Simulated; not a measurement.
# Os(0001) / 6.0 Å vacuum / Tc(0001): current against voltage

How does Os(0001) / 6.0 Å vacuum / Tc(0001) conduct as the bias rises, and where does the voltage fall?

Method: plane-wave DFT, PBE, PAW files; density and current solved under bias between two reservoirs (Landauer), atoms on ideal sites; PAW set dft+soft_1.

## (1) Set-up

The cell holds 23 atoms: 12 Os and 11 Tc. Its edges and angles: a = 2.734 Å, b = 2.734 Å, c = 65.843 Å, α = 90.0°, β = 90.0°, γ = 120.0°. It derives from Os and Tc. Regions: left lead, 12 atoms (12 Os); right lead, 11 atoms (11 Tc). Vacuum lies along c.

## (2) The bias sweep

The density is solved on a 8×8 mesh with one point along the slab's normal, since vacuum closes the cell; the transmission takes a finer 18×18 mesh, because tunnelling weighs small parts of the zone. The current is taken at 300 K, and the energy step of 0.036 eV resolves that Fermi function; the density is filled with the wider smearing of 0.1 eV, which the coarser mesh needs. The outer part of each lead acts as a reservoir. Both signs of the bias are run because the two electrodes differ.

The input, input.yaml:

```yaml
crystal:
  lattice:
    - [2.7341, 0.0, 0.0]
    - [-1.36705, 2.3678000565, 0.0]
    - [0.0, 0.0, 65.8433582192]
  atoms:
    - { symbol: Os, position: [0.3333333333, 0.6666666667, 0.1063129249] }
    - { symbol: Os, position: [0.6666666667, 0.3333333333, 0.1391157779] }
    - { symbol: Os, position: [0.3333333333, 0.6666666667, 0.1719186309] }
    - { symbol: Os, position: [0.6666666667, 0.3333333333, 0.2047214839] }
    - { symbol: Os, position: [0.3333333333, 0.6666666667, 0.2375243369] }
    - { symbol: Os, position: [0.6666666667, 0.3333333333, 0.2703271899] }
    - { symbol: Os, position: [0.3333333333, 0.6666666667, 0.3031300429] }
    - { symbol: Os, position: [0.6666666667, 0.3333333333, 0.3359328959] }
    - { symbol: Os, position: [0.3333333333, 0.6666666667, 0.3687357489] }
    - { symbol: Os, position: [0.6666666667, 0.3333333333, 0.4015386018] }
    - { symbol: Os, position: [0.3333333333, 0.6666666667, 0.4343414548] }
    - { symbol: Os, position: [0.6666666667, 0.3333333333, 0.4671443078] }
    - { symbol: Tc, position: [0.6666666667, 0.3333333333, 0.5582696721] }
    - { symbol: Tc, position: [0.3333333333, 0.6666666667, 0.5918114124] }
    - { symbol: Tc, position: [0.6666666667, 0.3333333333, 0.6253531527] }
    - { symbol: Tc, position: [0.3333333333, 0.6666666667, 0.658894893] }
    - { symbol: Tc, position: [0.6666666667, 0.3333333333, 0.6924366333] }
    - { symbol: Tc, position: [0.3333333333, 0.6666666667, 0.7259783736] }
    - { symbol: Tc, position: [0.6666666667, 0.3333333333, 0.7595201139] }
    - { symbol: Tc, position: [0.3333333333, 0.6666666667, 0.7930618542] }
    - { symbol: Tc, position: [0.6666666667, 0.3333333333, 0.8266035945] }
    - { symbol: Tc, position: [0.3333333333, 0.6666666667, 0.8601453348] }
    - { symbol: Tc, position: [0.6666666667, 0.3333333333, 0.8936870751] }
kpoints:
  mp_grid: { grid: [8, 8, 1] }
hamiltonian:
  xc: pbe
  pseudopotentials: { kind: paw, paw: { Os: "soft_1/Os.paw" } }
scf:
  occupations: { method: fermi_dirac, width: 0.1 }
  max_iter: 80
output:
  current_voltage:
    leads: [[5, 7], [16, 18]]
    bias: [0.8, -0.8, 1.6, -1.6]
    kmesh: [18, 18]
    de: 0.036
    electrode_ends: [11, 12]
  write_potential: true
  write_density: true
  volumetric_format: npy
  elf: true
```

Launch:

```
$ dft run input.yaml --threads 4 --pin off --max-ram 15360MiB --backend cpu --events-out ev --progress --plain --runs-dir out
```

Numbers of over 12 decimals in the logs are rounded to 6 here.

The log of the run:

```text
Engine: dft, aarch64-unknown-linux-gnu
Pseudopotentials: kind: paw
Pseudopotential: Os, paw, valence charge 16, recommended cutoff 420 eV (normal), soft_1/Os.paw
Pseudopotential: Tc, paw, valence charge 15, recommended cutoff 500 eV (normal), Tc.paw
Functional definition: PBE
  parameter kappa = 0.804
  parameter beta = 0.066725
  exchange = pbe_x(kappa = kappa, mu = beta*pi^2/3)
  correlation = pbe_c(beta = beta)
Crystal: 23 atoms, lattice volume = 426.257 Å³
Basis set: ecut = 500 eV, 10537 PW (Γ)
Bands: 215, of which v1, the nominal top of the filled ones, is band 179 counted from 1 (178 counted from 0)
Symmetry: 6 space group operations
Space group: P3m1 (ITA 156), of the structure as read, at distance tolerance 7.5e-5 Å
k-points: 10 of 64 (time reversal used)
Non-local potential: Os, projectors of the file, l = 0: 3, l = 1: 2, l = 2: 2, l = 3: 1
Non-local potential: Tc, projectors of the file, l = 0: 3, l = 1: 3, l = 2: 2, l = 3: 2
PAW form: soft (Blöchl's): semilocal exchange-correlation on the pseudo side does not see the compensation charge
PAW one-centre angular grid: Os, 590 points (default); XC on 64 Gauss nodes
PAW one-centre angular grid: Tc, 590 points (default); XC on 64 Gauss nodes
Initial wavefunctions: pseudopotential atomic-orbital guess
Functional: x = pbe(κ = 0.804, μ = 0.219515), c = pbe(β = 0.066725)
SCF iter   1: F=—  HF=-196025.377883 eV  |F-HF|=—  |Δ(HF+E_count)|=         —  Δρ=9.58e-2  dr2=1.30e4  ethr=3.10e-3  ⟨swp⟩=7.2  Hψ=8345  notcnv=0  defer=6
preconditioner: auto → LDOS  [metal: Δε(μ)=0.011 eV  Ē_g=5.453 eV  σ=0.100 eV  W_gap=0.03  n_scr=54 (ndim 8)  ℏωp=23.7 eV  f_vac=0.201  D(μ)=15.64/eV (n_scr^D=54)  β→1.0]
SCF iter   2: F=—  HF=-196016.164676 eV  |F-HF|=—  |Δ(HF+E_count)|=    9.21e0  Δρ=7.71e-2  dr2=4.08e3  ethr=3.10e-3  ⟨swp⟩=3.8  Hψ=5516  notcnv=0  defer=48
SCF iter   3: F=—  HF=-196005.959977 eV  |F-HF|=—  |Δ(HF+E_count)|=    1.02e1  Δρ=1.59e-2  dr2=1.57e1  ethr=3.10e-3  ⟨swp⟩=3.3  Hψ=5146  notcnv=0  defer=25
SCF iter   4: F=—  HF=-196005.555346 eV  |F-HF|=—  |Δ(HF+E_count)|=   4.05e-1  Δρ=5.62e-3  dr2=2.20e0  ethr=3.10e-3  ⟨swp⟩=2.0  Hψ=3379  notcnv=0  defer=26
SCF iter   5: F=—  HF=-196005.492044 eV  |F-HF|=—  |Δ(HF+E_count)|=   6.33e-2  Δρ=2.01e-3  dr2=5.49e-2  ethr=6.16e-4  ⟨swp⟩=2.4  Hψ=3508  notcnv=0  defer=20
SCF iter   6: F=—  HF=-196005.487070 eV  |F-HF|=—  |Δ(HF+E_count)|=   4.97e-3  Δρ=8.89e-4  dr2=1.35e-2  ethr=1.54e-5  ⟨swp⟩=3.0  Hψ=4092  notcnv=0  defer=20
SCF iter   7: F=—  HF=-196005.486341 eV  |F-HF|=—  |Δ(HF+E_count)|=   7.29e-4  Δρ=4.12e-4  dr2=3.82e-3  ethr=3.78e-6  ⟨swp⟩=2.3  Hψ=3126  notcnv=0  defer=20
SCF iter   8: F=—  HF=-196005.486267 eV  |F-HF|=—  |Δ(HF+E_count)|=   7.46e-5  Δρ=1.52e-4  dr2=4.53e-4  ethr=1.07e-6  ⟨swp⟩=2.1  Hψ=3052  notcnv=0  defer=20
SCF iter   9: F=—  HF=-196005.486247 eV  |F-HF|=—  |Δ(HF+E_count)|=   1.97e-5  Δρ=5.64e-5  dr2=3.68e-5  ethr=1.27e-7  ⟨swp⟩=3.0  Hψ=3460  notcnv=0  defer=20
SCF iter  10: F=—  HF=-196005.488018 eV  |F-HF|=—  |Δ(HF+E_count)|=   1.77e-3  Δρ=2.62e-5  dr2=5.46e-6  ethr=1.03e-8  ⟨swp⟩=2.7  Hψ=3399  notcnv=0  defer=20
SCF iter  11: F=—  HF=-196005.488020 eV  |F-HF|=—  |Δ(HF+E_count)|=   1.53e-6  Δρ=9.75e-6  dr2=1.25e-6  ethr=1.53e-9  ⟨swp⟩=2.8  Hψ=3570  notcnv=0  defer=20
SCF iter  12: F=—  HF=-196005.488020 eV  |F-HF|=—  |Δ(HF+E_count)|=   7.89e-8  Δρ=3.61e-6  dr2=1.94e-7  ethr=3.50e-10  ⟨swp⟩=2.8  Hψ=3951  notcnv=0  defer=20
SCF iter  13: F=-196005.488020 eV  HF=-196005.488020 eV  |F-HF|=1.77e-8  |Δ(HF+E_count)|=   3.41e-8  Δρ=1.43e-6  dr2=3.16e-8  ethr=2.80e-11  ⟨swp⟩=9.3  Hψ=5762  notcnv=0
SCF 1 converged in 13 iterations: F = -196005.488020 eV  dr2 = 3.16e-8
[...]
bias +0 V, iteration  1: dr2 2.36e-1 eV, mean Fermi level 17.3569 eV
bias +0 V, iteration  2: dr2 6.24e-3 eV, mean Fermi level 17.3585 eV
bias +0 V, iteration  3: dr2 4.72e-4 eV, mean Fermi level 17.3592 eV
bias +0 V, iteration  4: dr2 5.39e-5 eV, mean Fermi level 17.3595 eV
bias +0 V, iteration  5: dr2 6.64e-6 eV, mean Fermi level 17.3596 eV
bias +0 V, iteration  6: dr2 3.50e-7 eV, mean Fermi level 17.3597 eV
bias +0 V, iteration  7: dr2 2.05e-8 eV, mean Fermi level 17.3597 eV
bias +0.8 V, iteration  1: dr2 1.17e3 eV, mean Fermi level 17.4571 eV
bias +0.8 V, iteration  2: dr2 2.48e2 eV, mean Fermi level 17.3948 eV
bias +0.8 V, iteration  3: dr2 2.15e0 eV, mean Fermi level 17.3516 eV
bias +0.8 V, iteration  4: dr2 8.34e-3 eV, mean Fermi level 17.3499 eV
bias +0.8 V, iteration  5: dr2 1.38e-3 eV, mean Fermi level 17.3511 eV
bias +0.8 V, iteration  6: dr2 5.76e-5 eV, mean Fermi level 17.3510 eV
bias +0.8 V, iteration  7: dr2 1.13e-5 eV, mean Fermi level 17.3509 eV
[...]
bias -1.6 V, iteration  5: dr2 6.92e-5 eV, mean Fermi level 17.3797 eV
bias -1.6 V, iteration  6: dr2 4.44e-5 eV, mean Fermi level 17.3792 eV
bias -1.6 V, iteration  7: dr2 8.12e-6 eV, mean Fermi level 17.3793 eV
bias -1.6 V, iteration  8: dr2 5.22e-7 eV, mean Fermi level 17.3793 eV
bias -1.6 V, iteration  9: dr2 8.24e-8 eV, mean Fermi level 17.3793 eV
transmission: 172 of 1702 steps passed
transmission: 342 of 1702 steps passed
[...]
transmission: 1702 of 1702 steps passed
WARN: The output density's exchange-correlation potential varies sharply where the density is thin. Do not read a vacuum level from v_tot or v_xc, or from such a field of the output density. On a cell that repeats whose density bears no net charge and no dipole along the vacuum's axis use v_es (v_loc + v_h of the components); under efield.dipole_correction with no amplitude use v_es + v_field, which holds any externa [...]
SCF converged after 13 iterations
Free energy (F): -196005.488020 eV
Harris-Foulkes:  -196005.488020 eV  (|F-HF|=1.77e-8)
Internal energy: -196004.865124 eV  (E = F + TS)
E sigma→0 (E₀):  -196005.176572 eV
Entropy (-TS):   -0.622896 eV (-27.082 meV/atom)
Fermi energy:    17.350192 eV
--- Per-component energies (eV) ---
  E_band       = -3780.994506
  E_kinetic    = 12757.395718
  E_local      = -540424.650768  (includes V_loc(G=0)·N_el)
  E_nonlocal   = 5500.925460
  E_hartree    = 264449.129594
  E_xc         = -5436.705857
  E_vxc        = -6193.648454  (∫ρ·V_xc dr)
  E_paw        = -144626.397560  (= ΣΔE_a)
  E_vpaw       = -4319.390087  (= ΣTr[D̂ρ^β])
  E_aug_tail   = 0.002660  (compensation charges beyond the density's cutoff)
  E_ewald      = 211775.435629
  E_smearing   = -0.622896  (= −TS)
  E_closure    = -0.000000  (closes the sum)
  Σ components = -196005.488020   (vs F -196005.488020, Δ=0.00e0)
--- Band table (eV; the first three rows and the last of 10) ---
  k-point 0: bands = [... 175 lower, 16.1908, 16.2895, 16.2895, 16.3202, 16.3202, 16.4337, 16.4337, 16.4553, ... 32 higher]
  k-point 1: bands = [... 175 lower, 16.1837, 16.1855, 16.3012, 16.3242, 16.3317, 16.4373, 16.4563, 16.5546, ... 32 higher]
  k-point 2: bands = [... 175 lower, 16.6910, 16.7057, 16.7768, 16.8155, 16.9135, 16.9632, 17.0334, 17.0632, ... 32 higher]
  k-point 9: bands = [... 175 lower, 17.4075, 17.6313, 18.0919, 18.0979, 18.3181, 18.3395, 18.6880, 18.7115, ... 32 higher]
--- Current–voltage curve ---
  leads      : [5, 7] from 7.00 to 30.76 and [16, 18] from 36.76 to 58.84 Å, reservoirs outside 22.12 and 44.79
  electrodes : end at 30.76 and 36.76 Å
  density    : 245 bands, filled at a thermal energy of 1.000e-1 eV; current at 300 K
  bias (V)   current (A)   every other point   every other energy   edges, levels   drop (V)   electrons moved   misfit (meV)   iterations
        +0      0.0000e0            0.0000e0             0.0000e0        0.0000e0     +0.000            0.00e0           55.4   7
      +0.8     1.4743e-6           1.1840e-6            1.4723e-6       1.0136e-9     +0.779           9.58e-3           57.5   10
      -0.8    -7.5198e-7          -4.5453e-7           -7.5414e-7       1.7400e-9     -0.787          -8.96e-3           57.4   8
      +1.6     2.2157e-6           2.0012e-6            2.2060e-6       7.5417e-9     +1.568           1.99e-2           53.4   9
      -1.6    -1.2245e-6          -8.9116e-7           -1.2164e-6       2.8755e-8     -1.581          -1.96e-2           58.0   9
  At 0 V the conductance is 9.9781e-7 S, 1.5413e13 S/m².
```

Run time: 24 min. Hardware: 4 threads of Arm Neoverse V1, shared host; peak memory 3.6 GiB; 77 min of CPU time.

Numbers from this step:

| Quantity | Value |
| --- | --- |
| free energy | -196005.4880 eV |
| energy at zero smearing | -196005.1766 eV |
| Fermi energy | 17.35 eV |
| conductance at 0 V | 1.54e13 S/m² |
| conductance at 0 V per cell | 0.01288 G₀ |
| current at 0.8 V | 1.47e-6 A |
| voltage drop at 0.8 V | 0.7787 V |
| current at -0.8 V | -7.52e-7 A |
| voltage drop at -0.8 V | -0.7866 V |
| current at 1.6 V | 2.22e-6 A |
| voltage drop at 1.6 V | 1.568 V |
| current at -1.6 V | -1.22e-6 A |
| voltage drop at -1.6 V | -1.581 V |
| cell area | 6.474 Å² |
| I/V at the lowest positive bias, per cell | 0.02379 G₀ |

Cell area 6.474 Å². Current through one cell, I against bias:

```
bias (V)  current through one cell, I (μA)
   -1.60                             -1.22
   -0.80                            -0.752
    0.00                                 0
    0.80                              1.47
    1.60                              2.22
```

Curves for up to five of the biases; the window between the two Fermi levels is ±V/2. Transmission per spin, zone mean against energy, zero at the mean Fermi level; read off at these points:

```
energy (eV)      0 V    0.8 V   -0.8 V    1.6 V   -1.6 V
     -1.080        -        -        -  0.00386   0.0129
     -1.008        -        -        -  0.00497   0.0253
     -0.900        -        -        -   0.0126   0.0124
     -0.828        -        -        -  0.00651   0.0112
     -0.720        -        -        -  0.00479  0.00882
     -0.648        -  0.00884   0.0291  0.00689  0.00678
     -0.576        -   0.0341   0.0175   0.0153   0.0114
     -0.468        -   0.0166   0.0101   0.0198   0.0173
     -0.396        -   0.0203  0.00963   0.0244  0.00641
     -0.288   0.0225   0.0393   0.0105   0.0211  0.00813
     -0.216   0.0159   0.0171   0.0153   0.0254  0.00894
     -0.144   0.0227   0.0175   0.0171   0.0287  0.00708
     -0.036   0.0143   0.0201   0.0128   0.0258  0.00601
      0.000   0.0117   0.0338  0.00463   0.0286  0.00655
      0.036   0.0111   0.0341  0.00476   0.0311  0.00722
      0.072   0.0169   0.0336  0.00611   0.0253  0.00745
      0.144  0.00745   0.0233  0.00647   0.0206   0.0110
      0.180  0.00997   0.0212   0.0186   0.0186   0.0139
      0.216  0.00752   0.0210   0.0154   0.0173   0.0124
      0.288  0.00743   0.0180  0.00791   0.0170   0.0229
      0.396        -   0.0155  0.00827   0.0175  0.00586
      0.468        -   0.0165   0.0194   0.0256  0.00654
      0.576        -  0.00809  0.00868   0.0127   0.0188
      0.648        -  0.00804  0.00526   0.0104  0.00950
      0.720        -        -        -   0.0102  0.00788
      0.828        -        -        -  0.00899   0.0131
      0.900        -        -        -  0.00888   0.0127
      1.008        -        -        -  0.00882  0.00894
      1.080        -        -        -   0.0150   0.0102
```

Table of open channels of the leads at 0 V, zone mean by energy, zero at the Fermi level:

```
energy (eV)  channels left  channels right
     -0.288           1.23            1.58
     -0.252           1.23            1.49
     -0.216           1.23            1.41
     -0.180           1.23            1.52
     -0.144           1.23            1.41
     -0.108           1.21            1.45
     -0.072           1.28            1.45
     -0.036           1.28            1.51
      0.000           1.19            1.52
      0.036           1.23            1.51
      0.072           1.23            1.58
      0.108           1.26            1.51
      0.144           1.21            1.40
      0.180           1.21            1.45
      0.216           1.21            1.45
      0.252           1.21            1.41
      0.288           1.21            1.45
```

Table of Hartree potential energy less that at 0 V, planar mean by z:

```
z (Å)  0.8 V (eV)  -0.8 V (eV)  1.6 V (eV)  -1.6 V (eV)
  2.5       0.180       -0.183       0.361       -0.368
  5.0       0.362       -0.361       0.726       -0.728
  7.5       0.392       -0.390       0.785       -0.780
 10.0       0.392       -0.391       0.786       -0.783
 12.5       0.391       -0.389       0.783       -0.780
 15.0       0.389       -0.387       0.780       -0.777
 17.5       0.387       -0.385       0.776       -0.774
 20.0       0.383       -0.381       0.770       -0.765
 22.5       0.381       -0.383       0.768       -0.770
 25.0       0.376       -0.382       0.761       -0.770
 27.5       0.375       -0.381       0.763       -0.772
 30.0       0.374       -0.379       0.760       -0.768
 32.5       0.289       -0.281       0.585       -0.588
 35.0      -0.308        0.288      -0.651        0.636
 37.5      -0.395        0.393      -0.798        0.798
 40.0      -0.393        0.398      -0.797        0.804
 42.5      -0.397        0.404      -0.800        0.811
 45.0      -0.399        0.405      -0.802        0.813
 47.5      -0.402        0.406      -0.806        0.814
 50.0      -0.406        0.409      -0.812        0.817
 52.5      -0.408        0.410      -0.814        0.819
 55.0      -0.408        0.410      -0.814        0.819
 57.5      -0.407        0.410      -0.814        0.819
 60.0      -0.411        0.413      -0.819        0.823
 62.5      -0.274        0.271      -0.545        0.541
 65.0     -0.0809       0.0770      -0.159        0.152
```

Valence density in the ca plane at fractional y = 0.333, with atoms of Os and Tc within 0.2 Å of it. It is the smooth field of the valence electrons, not physical close to the nuclei.

Ten even steps from '0' (0.0 e/Å³) to '9' (8.2 e/Å³), each cell a mean:
```
13420000000014420000000000000243100000000243
38851000000148851000000000001687300000001588
49962000000159961000000000002788300000001688
37851000000137741000000000001586200000001487
12310000000012210000000000000122000000000122
00000001110000000000000000000000000111000000
00000001210000000000000000000000000121000000
00100001100000100000000000000000000011000000
```
Columns run along c (16.0 Å, from fractional 0.39 to 0.63 of the cell), rows up along a (2.7 Å). Atoms in or near the plane, at fractional coordinates: Os at (0.40, 0.67), Os at (0.47, 0.67), Tc at (0.56, 0.67), Tc at (0.63, 0.67).

ELF in the ca plane at fractional y = 0.333, with atoms of Os and Tc within 0.2 Å of it. It is the smooth field of the valence electrons, not physical close to the nuclei.

Ten even steps from '0' (0.00) to '9' (0.71), each cell a mean:
```
57764543335457763221000001114898544333443799
78775444444477785211000000027979845434535989
77685344444477685211000000028948845444536957
68875444345478884211000000116999745434445999
46654544444456653221000001123687444343343587
44444435543444444432000012333443343465334333
44444335643444555432000012344443442476334434
44444434544444444331000002233443343355333344
```
Columns run along c (16.0 Å, from fractional 0.39 to 0.63 of the cell), rows up along a (2.7 Å). Atoms in or near the plane, at fractional coordinates: Os at (0.40, 0.67), Os at (0.47, 0.67), Tc at (0.56, 0.67), Tc at (0.63, 0.67).

Electrostatic potential energy in the ca plane at fractional y = 0.333, with atoms of Os and Tc within 0.2 Å of it. With pseudopotentials it is smooth inside the atoms' cores, unlike the true potential.

Ten even steps from '0' (-92 eV) to '9' (22 eV), each cell a mean:
```
75468998899875568999999999998645899989998644
53247999999853247999999999997100589999997200
42236999999742237999999999996000489999997100
53347999999853347999999999997201699999997300
76578998889976578999999999998756899888998766
98889987789998899999999999999988999877899988
99999986679999999999999999999999999877899999
98889987789998889999999999999888999878899888
```
Columns run along c (16.0 Å, from fractional 0.39 to 0.63 of the cell; values clipped at the 3rd and 97th percentile), rows up along a (2.7 Å). Atoms in or near the plane, at fractional coordinates: Os at (0.40, 0.67), Os at (0.47, 0.67), Tc at (0.56, 0.67), Tc at (0.63, 0.67).

The biased cycles converged, and the potential of a lead differs from one period to the next by at most 58 meV, more than the few hundredths of an eV wanted.

By hand: at 1.6 V the transmission averages 0.0178 per spin between −V/2 and V/2, so I ≈ G0 T V = 7.748×10⁻⁵ S × 0.0178 × 1.6 V = 2.2e-6 A, against 2.2e-6 A from the program's sum.

## (3) Slope of the curve

This step: plane-wave DFT, PBE, PAW files; density and current solved under bias between two reservoirs (Landauer), differences of the sweep; PAW set dft+soft_1.

dI/dV by differences against bias:

```
bias (V)  dI/dV by differences (G0 a cell)
  -1.200                           0.00762
  -0.400                            0.0121
   0.400                            0.0238
   1.200                            0.0120
```

Rectification, by row:

| \|V\| (V) | I(+V) / \|I(-V)\| |
| --- | --- |
| 0.8 | 1.961 |
| 1.6 | 1.81 |

## (4) Summary of results

| Property | Result |
| --- | --- |
| conductance at 0 V | 1.5e13 S/m² |
| current density at -1.6 V | -1.89e13 A/m² |
| current density at -0.8 V | -1.16e13 A/m² |
| current density at 0.8 V | 2.28e13 A/m² |
| current density at 1.6 V | 3.42e13 A/m² |
| voltage drop at 1.6 V | 1.57 V |

In words: The junction passes 3.4e13 A/m² at 1.6 V and has a conductance of 1.5e13 S/m² at 0 V. With 0.013 G0 per surface cell the junction is in the tunnelling regime. 98.0 % of the bias falls between the cuts in the two leads at 1.6 V, the rest at the reservoirs. From 0.8 to 1.6 V in size, I/V changes by a factor of 0.75 on the positive branch (sublinear) and 0.81 on the negative one (sublinear). The conductance at 0 V is 0.54 times I/V at 0.8 V: the window of that bias is wider than the energies solved at 0 V, so the cause isn't traced. The leads' potential fails to repeat by up to 58 meV, more than the few hundredths of an eV wanted. On every other k-point the current differs by up to 40 % (at -0.8 V), so the mesh isn't converged. Spin-orbit coupling is left out, which matters for Os.

[Logs are printed without paths, hosts, clocks, repeated set-up lines and the standing remarks that a program may print on its own settings, such as how far it seeks lower states.]

[Hosts, paths, dates, database ids (printed as entryN), source tags and the programs' standing remarks are cut or masked in the printed files.]
